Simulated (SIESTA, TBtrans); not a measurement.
# 21 atomic layers of InP(001), P-terminated, between Au(100) leads (relaxed at zero bias, lead layers held): electron transport, part 3 of 3

Aim: how much does the transmission of 21 atomic layers of InP(001), P-terminated, between Au(100) leads (relaxed at zero bias, lead layers held) hang on the level of theory, and what does each level cost? The current runs along the third cell vector; the first and last atoms are layers of the leads.

SIESTA 5.4.2 and TBtrans 5.4.2; PBE, numerical atomic orbitals (DZP), PseudoDojo norm-conserving files converted to PSML; other levels are named step by step (the session's first sound run).

So far, conductance (G₀): step 5 (transmission at zero bias, case PBE, DZP, periodic) 0.00379. Also open channels of the lead: step 5 1.83.

## Step 7: T(E) at 0 V, case basis SZP

This step: PBE, numerical atomic orbitals (SZP), PseudoDojo norm-conserving files converted to PSML; Hamiltonian of the periodic cell between leads' self-energies (TBtrans 5.4.2).

Input file TBT.fdf:

```
TS.Voltage 0 eV
TBT.HS DEV.TSHS
%block TBT.k
  8 0 0 0.0
  0 8 0 0.0
  0 0 1 0.0
%endblock TBT.k
%block TBT.Contour.line
  from -1.02 eV to 1.02 eV
  delta 0.04 eV
  method mid-rule
%endblock TBT.Contour.line
TBT.T.Bulk true
TBT.DOS.Gf true
TBT.T.Eig 3
TBT.Elecs.Eta 0.0001 eV
%include DEV.fdf
```

Run with:

```console
$ OMP_NUM_THREADS=1 mpirun -n 4 tbtrans TBT.fdf > szp.tbt0.out
```

The program printed:

```text
[set-up: chosen lines alone; mixer, timer, moment and ruler lines and repeats of a warning are left out throughout]
                           *  WELCOME TO TBtrans  *
reinit: Reading from file TBT.fdf
reinit: System Label: DEV
tbt: Number of transport k-points = 34
tbt: Electronic temperature (reference)             =  300.0000 K
tbt: No applied bias
tbt:           >> Electrodes <<
tbt: >> Left
tbt:   Chemical shift                               =    0.000000 eV
tbt:   Electronic temperature                       =  300.000000 K
[...]
tbt:   Electronic temperature                       =  300.000000 K
tbt:   Electrode self-energy imaginary Eta          =  0.1000E-03 eV
ts:              >> TBtrans contour <<
 Left principal cell is perfect!
 Right principal cell is perfect!
Region (31): [A]-device
  [ 9 -- 39 ]
  [ 1 -- 8 ]
  [ 9 -- 14 ]
  [ 40 -- 47 ]
  [ 33 -- 39 ]
Region (6): [TRI] device region
tbt: [memory] sum of electrode and sparse: 8.545 MB
tbt: Estimated file size of DEV.TBT.nc: 3.864 MB
[...]
Currents (ensure entire Fermi function window):
Left -> Right, V [V] / I [A]:  0.00000     V /  0.00000     A
Left -> Right, V [V] / P [W]:  0.00000     V /  0.00000     W
```

The job ended after 59 s (4 MPI ranks of Arm Neoverse V1, shared host; peak memory 0.21 GiB).

Numbers from this step:

| Item | Value |
| --- | --- |
| transmission at the Fermi level | 0.002732 |
| open channels of the lead | 1.828 |
| conductance | 0.002767 G₀ |
| conductance per area | 1.23e12 S/m² |

One spin. The transmission by energy, zero at the Fermi level:

| energy (eV) | transmission |
| --- | --- |
| -1.000 | 0.0694 |
| -0.960 | 0.0132 |
| -0.880 | 0.00973 |
| -0.840 | 0.0104 |
| -0.800 | 0.0101 |
| -0.720 | 0.00833 |
| -0.680 | 0.00768 |
| -0.640 | 0.00713 |
| -0.560 | 0.00613 |
| -0.520 | 0.00570 |
| -0.440 | 0.00487 |
| -0.400 | 0.00448 |
| -0.360 | 0.00412 |
| -0.280 | 0.00353 |
| -0.240 | 0.00329 |
| -0.200 | 0.00310 |
| -0.120 | 0.00284 |
| -0.080 | 0.00276 |
| -0.040 | 0.00273 |
| 0.000 | 0.00273 |
| 0.040 | 0.00278 |
| 0.080 | 0.00288 |
| 0.120 | 0.00305 |
| 0.200 | 0.00362 |
| 0.240 | 0.00408 |
| 0.280 | 0.00471 |
| 0.360 | 0.00677 |
| 0.400 | 0.00838 |
| 0.440 | 0.0105 |
| 0.520 | 0.0152 |
| 0.560 | 0.0163 |
| 0.640 | 0.0147 |
| 0.680 | 0.0139 |
| 0.720 | 0.0139 |
| 0.800 | 0.0162 |
| 0.840 | 0.0190 |
| 0.880 | 0.0249 |
| 0.960 | 0.0841 |
| 1.000 | 0.138 |

The conductance is 0.00277 G0, 27 % under that of the case PBE, DZP, periodic. At the Fermi level one eigenchannel carries it, with T = 0.0027 (means over the transverse mesh). A single transverse k-point gives 98 % of T at the Fermi level, so the value hangs on the mesh. Per area that is a resistance of 0.811 Ω µm².

## Step 8: The ladder of levels

This step: transmission of one junction over levels of basis, functional and code, with cost (SIESTA post-processed).

The levels are set side by side. They share one geometry, unless a row names other leads, so they differ by the settings that each row names.

Times from shared hosts. Ladder, by row:

| level | program | T at E_F, sum over listed spins | conductance (G0) | r.m.s. of T(E) from the first row | core-minutes, all zero-bias steps |
| --- | --- | --- | --- | --- | --- |
| PBE, DZP, periodic | TBtrans | 0.003729 | 0.003786 | 0 | 68.67 |
| basis SZP | TBtrans | 0.002732 | 0.002767 | 0.01259 | 39.14 |

1e-10 stands for smaller values and for energies where a level's lead has no channel. Transmission against energy, zero at the Fermi level:

| energy (eV) | PBE, DZP, periodic | basis SZP |
| --- | --- | --- |
| -1.000 | 0.0756 | 0.0694 |
| -0.920 | 0.0102 | 0.00902 |
| -0.880 | 0.00928 | 0.00973 |
| -0.800 | 0.0106 | 0.0101 |
| -0.720 | 0.00989 | 0.00833 |
| -0.640 | 0.00907 | 0.00713 |
| -0.600 | 0.00872 | 0.00661 |
| -0.520 | 0.00791 | 0.00570 |
| -0.440 | 0.00701 | 0.00487 |
| -0.360 | 0.00606 | 0.00412 |
| -0.320 | 0.00556 | 0.00380 |
| -0.240 | 0.00475 | 0.00329 |
| -0.160 | 0.00416 | 0.00295 |
| -0.120 | 0.00396 | 0.00284 |
| -0.040 | 0.00374 | 0.00273 |
| 0.000 | 0.00373 | 0.00273 |
| 0.040 | 0.00379 | 0.00278 |
| 0.120 | 0.00417 | 0.00305 |
| 0.160 | 0.00453 | 0.00329 |
| 0.240 | 0.00578 | 0.00408 |
| 0.320 | 0.00813 | 0.00558 |
| 0.360 | 0.00991 | 0.00677 |
| 0.440 | 0.0144 | 0.0105 |
| 0.520 | 0.0167 | 0.0152 |
| 0.600 | 0.0157 | 0.0159 |
| 0.640 | 0.0151 | 0.0147 |
| 0.720 | 0.0152 | 0.0139 |
| 0.800 | 0.0195 | 0.0162 |
| 0.880 | 0.0482 | 0.0249 |
| 0.920 | 0.101 | 0.0397 |
| 1.000 | 0.153 | 0.138 |

## Step 9: What came out

```
conductance, PBE, DZP, periodic                                                      : 0.00379 G₀
conductance, basis SZP                                                               : 0.00277 G₀
largest force component left on a free atom in the relaxation shown, at its settings : 0.0611 eV/Å
```

The conductance is 0.00379 G0 by PBE, DZP, periodic and spans 0.00277 (basis SZP) to 0.00379 G0 (PBE, DZP, periodic) over the 2 levels of the ladder counted here; side tests aren't counted. So the choice matters moderately. In the case PBE, DZP, periodic the junction passes 0.21 % of what the lead's channels allow. Among rungs that give a conductance the cost spans 39 to 69 core-minutes on shared hosts, where costs within about 30 % count as alike and the number of cycles enters too; no other level comes within 10 % of the conductance by PBE, DZP, periodic. The transverse mesh and the energy step were not refined, so the conductance is not shown to be converged. The barrier is strained to the lead's lattice, with one termination and registry; semilocal functionals give it too small a gap. Spin-orbit coupling is left out. Of the session's 8 records, 1 is not shown: repeated electrode runs and relaxations, cycles of the same form as earlier ones, some side tests of settings, or summaries that rest on unsound runs.

[Logs are printed without paths, hosts, clocks, repeated set-up lines and the standing remarks that a program may print on its own settings, such as how far it seeks lower states.]

[Hosts, paths, dates, database ids (printed as entryN), source tags and the programs' standing remarks are cut or masked in the printed files.]

[The hand estimate by Mott's formula is printed only where it lies within 25 % of the full integral.]
